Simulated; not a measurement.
# Calculated records

```
The In2Se2 bilayer (AB) between two gates
1.0
     4.03114    0.00000    0.00000
    -2.01557    3.49107    0.00000
     0.00000    0.00000   57.10858
Se In
4 4
Direct
  0.33333 0.66667 0.37998
  0.33333 0.66667 0.47408
  0.66667 0.33333 0.52589
  0.66667 0.33333 0.62002
  0.00000 0.00000 0.40261
  0.00000 0.00000 0.45155
  0.33333 0.66667 0.54845
  0.33333 0.66667 0.59739
# method: plane-wave DFT, PBE-D3(BJ), built-in PAW (and 1 further level or step)
# program: unnamed code
# settings of one run: cutoff 420 eV, 30×30×1 k-mesh, Fermi-Dirac occupations, smearing width 0.05 eV, 2 layers, stack In2Se2 bilayer (AB), gates two, alike, added electrons 0, PAW set soft 2, distance from the layer to a gate 4.5 Å
# cost: 12 runs, 76 min in all on 4 threads of Arm Neoverse V1, shared host (the runs of this entry)
# notes: The program’s warnings: xc potential rough in thin density. Spin-orbit coupling is left out, which matters for the bands of elements this heavy.
# gap with uncharged gates: 1.05 eV
# gate voltage at 10×10¹³ holes per cm²: -3.83 V
# gate voltage at 10×10¹³ electrons per cm²: +4.21 V
# total capacitance near 6.5×10¹³ holes per cm²: 4.81 µF/cm²
```

[Logs are printed without paths, hosts, clocks, repeated set-up lines and the standing remarks that a program may print on its own settings, such as how far it seeks lower states.]

[Hosts, paths, dates, database ids (printed as entryN), source tags and the programs' standing remarks are cut or masked in the printed files.]

[Maps of the electrostatic potential energy from the program leave out the sawtooth potential of an applied field or a dipole correction, so their vacuum need not be flat; planar profiles and work functions include it.]
